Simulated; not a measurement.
# Pd(111) / 5.0 Å / 3 layers Os(0001) / 4.5 Å / Pd(111) under bias, part 2 of 2

How does Pd(111) / 5.0 Å / 3 layers Os(0001) / 4.5 Å / Pd(111) conduct as the bias rises, and where does the voltage fall?

unnamed code; plane-wave DFT, PBE, PAW files; density and current solved under bias between two reservoirs (Landauer), atoms on ideal sites; PAW set soft_1.

So far. Step 2 (With a voltage probe of 50 meV): The biased cycles converged, and the potential of a lead differs from one period to the next by at most 28 meV, within some hundredths of an eV as wanted.

### Step 3. Coherent transport alone

The probe is taken away, which leaves coherent transport: elastic scattering and the film's resonances stay, the loss of phase and energy in the film goes, and states bound in the film are filled by rule, by the side they lie on.

input.yaml reads:

```yaml
crystal:
  lattice:
    - [2.7505039575, 0.0, 0.0]
    - [-1.3752519787, 2.3820063004, 0.0]
    - [0.0, 0.0, 72.6838699593]
  atoms:
    - { symbol: Pd, position: [0.0, 0.0, 0.0963074752] }
    - { symbol: Pd, position: [0.3333333333, 0.6666666667, 0.1272053494] }
    - { symbol: Pd, position: [0.6666666667, 0.3333333333, 0.1581032237] }
    - { symbol: Pd, position: [0.0, 0.0, 0.189001098] }
    - { symbol: Pd, position: [0.3333333333, 0.6666666667, 0.2198989723] }
    - { symbol: Pd, position: [0.6666666667, 0.3333333333, 0.2507968466] }
    - { symbol: Pd, position: [0.0, 0.0, 0.2816947209] }
    - { symbol: Pd, position: [0.3333333333, 0.6666666667, 0.3125925952] }
    - { symbol: Pd, position: [0.6666666667, 0.3333333333, 0.3434904695] }
    - { symbol: Pd, position: [0.0, 0.0, 0.3743883438] }
    - { symbol: Pd, position: [0.3333333333, 0.6666666667, 0.4052862181] }
    - { symbol: Os, position: [0.6666666667, 0.3333333333, 0.4740772718] }
    - { symbol: Os, position: [0.3333333333, 0.6666666667, 0.5034395527] }
    - { symbol: Os, position: [0.6666666667, 0.3333333333, 0.5328018336] }
    - { symbol: Pd, position: [0.0, 0.0, 0.5947137819] }
    - { symbol: Pd, position: [0.3333333333, 0.6666666667, 0.6256116562] }
    - { symbol: Pd, position: [0.6666666667, 0.3333333333, 0.6565095305] }
    - { symbol: Pd, position: [0.0, 0.0, 0.6874074048] }
    - { symbol: Pd, position: [0.3333333333, 0.6666666667, 0.7183052791] }
    - { symbol: Pd, position: [0.6666666667, 0.3333333333, 0.7492031534] }
    - { symbol: Pd, position: [0.0, 0.0, 0.7801010277] }
    - { symbol: Pd, position: [0.3333333333, 0.6666666667, 0.810998902] }
    - { symbol: Pd, position: [0.6666666667, 0.3333333333, 0.8418967763] }
    - { symbol: Pd, position: [0.0, 0.0, 0.8727946506] }
    - { symbol: Pd, position: [0.3333333333, 0.6666666667, 0.9036925248] }
kpoints:
  mp_grid: { grid: [8, 8, 1] }
hamiltonian:
  xc: pbe
  pseudopotentials: { kind: paw, paw: { folder: soft_1 } }
scf:
  occupations: { method: fermi_dirac, width: 0.1 }
  max_iter: 80
output:
  current_voltage:
    leads: [[4, 5], [18, 19]]
    bias: [0.5]
    kmesh: [16, 16]
    de: 0.036
    electrode_ends: [10, 14]
  write_potential: true
  write_density: true
  volumetric_format: npy
```

Run with:

```
$ dft run input.yaml --threads 4 --pin off --max-ram 15360MiB --backend cpu --events-out ev --progress --plain --runs-dir out
```

Numbers of over 12 decimals in the logs are rounded to 6 here.

Output:

```text
[...]
Crystal: 25 atoms, lattice volume = 476.204 Å³
Basis set: ecut = 420 eV, 9309 PW (Γ)
Bands: 267, of which v1, the nominal top of the filled ones, is band 222 counted from 1 (221 counted from 0)
Symmetry: 6 space group operations
[...]
k-points: 10 of 64 (time reversal used)
[...]
SCF iter   1: F=—  HF=-187602.899187 eV  |F-HF|=—  |Δ(HF+E_count)|=         —  Δρ=1.95e-1  dr2=8.64e3  ethr=3.10e-3  ⟨swp⟩=6.0  Hψ=9637  notcnv=0  defer=106
[...]
SCF iter  14: F=-187557.583279 eV  HF=-187557.583279 eV  |F-HF|=1.36e-8  |Δ(HF+E_count)|=   2.76e-9  Δρ=9.00e-7  dr2=1.46e-8  ethr=2.25e-11  ⟨swp⟩=12.0  Hψ=8503  notcnv=0
SCF 1 converged in 14 iterations: F = -187557.583279 eV  dr2 = 1.46e-8
[...]
bias +0 V, iteration  1: dr2 2.69e-1 eV, mean Fermi level 14.5188 eV
bias +0 V, iteration  2: dr2 8.84e-3 eV, mean Fermi level 14.5163 eV
bias +0 V, iteration  3: dr2 2.85e-3 eV, mean Fermi level 14.5207 eV
bias +0 V, iteration  4: dr2 3.49e-4 eV, mean Fermi level 14.5182 eV
bias +0 V, iteration  5: dr2 5.51e-5 eV, mean Fermi level 14.5187 eV
bias +0 V, iteration  6: dr2 1.06e-5 eV, mean Fermi level 14.5189 eV
bias +0 V, iteration  7: dr2 1.42e-6 eV, mean Fermi level 14.5188 eV
bias +0 V, iteration  8: dr2 1.99e-7 eV, mean Fermi level 14.5188 eV
bias +0 V, iteration  9: dr2 3.61e-8 eV, mean Fermi level 14.5188 eV
bias +0.5 V, iteration  1: dr2 2.92e3 eV, mean Fermi level 14.5734 eV
bias +0.5 V, iteration  2: dr2 6.74e2 eV, mean Fermi level 14.5268 eV
bias +0.5 V, iteration  3: dr2 1.09e1 eV, mean Fermi level 14.5397 eV
bias +0.5 V, iteration  4: dr2 2.79e0 eV, mean Fermi level 14.5340 eV
bias +0.5 V, iteration  5: dr2 7.51e-3 eV, mean Fermi level 14.5298 eV
bias +0.5 V, iteration  6: dr2 6.97e-2 eV, mean Fermi level 14.5304 eV
bias +0.5 V, iteration  7: dr2 5.51e-2 eV, mean Fermi level 14.5307 eV
bias +0.5 V, iteration  8: dr2 2.98e-4 eV, mean Fermi level 14.5313 eV
bias +0.5 V, iteration  9: dr2 1.17e-5 eV, mean Fermi level 14.5311 eV
bias +0.5 V, iteration 10: dr2 1.12e-5 eV, mean Fermi level 14.5311 eV
bias +0.5 V, iteration 11: dr2 9.43e-7 eV, mean Fermi level 14.5311 eV
bias +0.5 V, iteration 12: dr2 1.15e-7 eV, mean Fermi level 14.5311 eV
bias +0.5 V, iteration 13: dr2 1.13e-7 eV, mean Fermi level 14.5311 eV
bias +0.5 V, iteration 14: dr2 8.90e-9 eV, mean Fermi level 14.5311 eV
transmission: 138 of 1380 steps passed
transmission: 276 of 1380 steps passed
[...]
transmission: 1410 of 1410 steps passed
[...]
SCF converged after 14 iterations
Free energy (F): -187557.583279 eV
[...]
Internal energy: -187556.136077 eV  (E = F + TS)
E sigma→0 (E₀):  -187556.859678 eV
Entropy (-TS):   -1.447202 eV (-57.888 meV/atom)
Fermi energy:    14.515333 eV
[...]
--- Band table (eV; the first three rows and the last of 10) ---
  k-point 0: bands = [... 218 lower, 13.7701, 13.7701, 13.7701, 13.7701, 13.8354, 13.9732, 14.0114, 14.0114, ... 41 higher]
  k-point 1: bands = [... 218 lower, 13.4656, 13.5795, 13.5840, 13.5842, 13.6586, 13.7919, 13.7919, 13.8679, ... 41 higher]
  k-point 2: bands = [... 218 lower, 13.7204, 13.8082, 13.8441, 13.8441, 13.9716, 14.0194, 14.0529, 14.0532, ... 41 higher]
  k-point 9: bands = [... 218 lower, 14.4544, 14.4681, 14.4683, 15.3770, 15.3893, 15.7235, 16.4575, 19.3352, ... 41 higher]
--- Current–voltage curve ---
[...]
electrodes : end at 29.46 and 43.23 Å
  density    : 298 bands, filled at a thermal energy of 1.000e-1 eV; current at 300 K
[...]
At 0 V the conductance is 7.8636e-6 S, 1.2002e14 S/m².
  At 0.5 V, more electrons lie in bound states, which couple to no lead and are filled by their side, than have moved since 0 V: before a thin film that holds them the field can be low. See output.current_voltage.electrode_ends.
```

The job ended after 4.5 min (4 threads of Intel Xeon Platinum 8488C (Sapphire Rapids), shared host; peak memory 3.4 GiB).

This step gave:

- conductance at 0 V: 1.20e14 S/m²
- conductance at 0 V per cell: 0.1015 G₀
- current at 0.5 V: 3.65e-6 A
- voltage drop at 0.5 V: 0.4894 V
- I/V at the lowest positive bias, per cell: 0.09424 G₀

Cell area 6.552 Å². Current through one cell, I against bias:

| bias (V) | current through one cell, I (μA) |
| --- | --- |
| 0.000 | 0 |
| 0.500 | 3.65 |

Curves for up to five of the biases; the window between the two Fermi levels is ±V/2. Transmission per spin, zone mean against energy, zero at the mean Fermi level; read off at these points:

| energy (eV) | 0 V | 0.5 V |
| --- | --- | --- |
| -0.540 | - | 0.0433 |
| -0.504 | - | 0.0782 |
| -0.468 | - | 0.0442 |
| -0.432 | - | 0.0888 |
| -0.396 | - | 0.0527 |
| -0.360 | - | 0.0452 |
| -0.324 | - | 0.0589 |
| -0.288 | 0.0902 | 0.0665 |
| -0.252 | 0.0571 | 0.0814 |
| -0.216 | 0.0567 | 0.119 |
| -0.180 | 0.0675 | 0.112 |
| -0.144 | 0.104 | 0.105 |
| -0.108 | 0.0970 | 0.107 |
| -0.072 | 0.101 | 0.123 |
| -0.036 | 0.0940 | 0.114 |
| 0.000 | 0.0997 | 0.0930 |
| 0.036 | 0.117 | 0.0739 |
| 0.072 | 0.0979 | 0.0648 |
| 0.108 | 0.0759 | 0.0747 |
| 0.144 | 0.0597 | 0.0978 |
| 0.180 | 0.0553 | 0.0805 |
| 0.216 | 0.0723 | 0.0854 |
| 0.252 | 0.105 | 0.0810 |
| 0.288 | 0.0745 | 0.0580 |
| 0.324 | - | 0.0348 |
| 0.360 | - | 0.0226 |
| 0.396 | - | 0.0164 |
| 0.432 | - | 0.0133 |
| 0.468 | - | 0.0125 |
| 0.504 | - | 0.0133 |
| 0.540 | - | 0.0180 |

Table of open channels of the leads at 0 V, zone mean by energy, zero at the Fermi level:

| energy (eV) | channels left | channels right |
| --- | --- | --- |
| -0.288 | 1.95 | 1.95 |
| -0.252 | 1.95 | 1.95 |
| -0.216 | 1.97 | 1.97 |
| -0.180 | 1.92 | 1.92 |
| -0.144 | 1.83 | 1.83 |
| -0.108 | 1.78 | 1.78 |
| -0.072 | 1.59 | 1.59 |
| -0.036 | 1.41 | 1.41 |
| 0.000 | 1.18 | 1.18 |
| 0.036 | 1.11 | 1.11 |
| 0.072 | 0.988 | 0.988 |
| 0.108 | 0.965 | 0.965 |
| 0.144 | 1.01 | 1.01 |
| 0.180 | 0.777 | 0.777 |
| 0.216 | 0.754 | 0.754 |
| 0.252 | 0.648 | 0.648 |
| 0.288 | 0.496 | 0.496 |

Hartree potential energy less that at 0 V, planar mean, 0.5 V against z:

z (Å), Hartree potential energy less that at 0 V, planar mean, 0.5 V (eV) and a bar from the least value:
```
      0.0      0.008 ###############
      2.5      0.124 ######################
      5.0      0.236 ############################
      7.5      0.262 ##############################
     10.0      0.262 ##############################
     12.5      0.260 ##############################
     15.0      0.258 ##############################
     17.5      0.257 ##############################
     20.0      0.257 ##############################
     22.5      0.260 ##############################
     25.0      0.261 ##############################
     27.5      0.260 ##############################
     30.0      0.253 #############################
     32.5      0.008 ###############
     35.0     -0.121 #######
     37.5     -0.078 ##########
     40.0     -0.056 ###########
     42.5     -0.227 #
     45.0     -0.234 
     47.5     -0.235 
     50.0     -0.236 
     52.5     -0.235 
     55.0     -0.234 
     57.5     -0.234 
     60.0     -0.235 
     62.5     -0.237 
     65.0     -0.238 
     67.5     -0.221 #
     70.0     -0.116 #######
     72.5     -0.001 ##############
```

The conductance at 0 V is 1.2e14 S/m², 12 % over the 1.1e14 S/m² of the last finished run.

### Step 4. What came out

```
conductance at 0 V, with the probe       : 1.1e14 S/m²
current density at 0.5 V, with the probe : 5.21e13 A/m²
voltage drop at 0.5 V, with the probe    : 0.489 V
```

What this shows: With the voltage probe the junction passes 5.2e13 A/m² at 0.5 V and has a conductance of 1.1e14 S/m² at 0 V. With 0.090 G0 per surface cell the junction lies between tunnelling and contact. 97.8 % of the bias falls between the cuts in the two leads at 0.5 V, the rest at the reservoirs. On every other k-point the current with the probe differs by up to 25 % (at 0.5 V), so the mesh isn't converged. On every other k-point the current without the probe differs by up to 26 % (at 0.5 V), so the mesh isn't converged. With the voltage probe the current at 0.5 V is 0.935 times that of coherent transport alone, a difference no larger than the currents' own change on the half mesh. Spin-orbit coupling is left out, which matters for Os. Os(0001) is stretched by 0.60 % in plane to fit Pd(111), at its own atomic volume.

[Logs are printed without paths, hosts, clocks, repeated set-up lines and the standing remarks that a program may print on its own settings, such as how far it seeks lower states.]

[Hosts, paths, dates, database ids (printed as entryN), source tags and the programs' standing remarks are cut or masked in the printed files.]
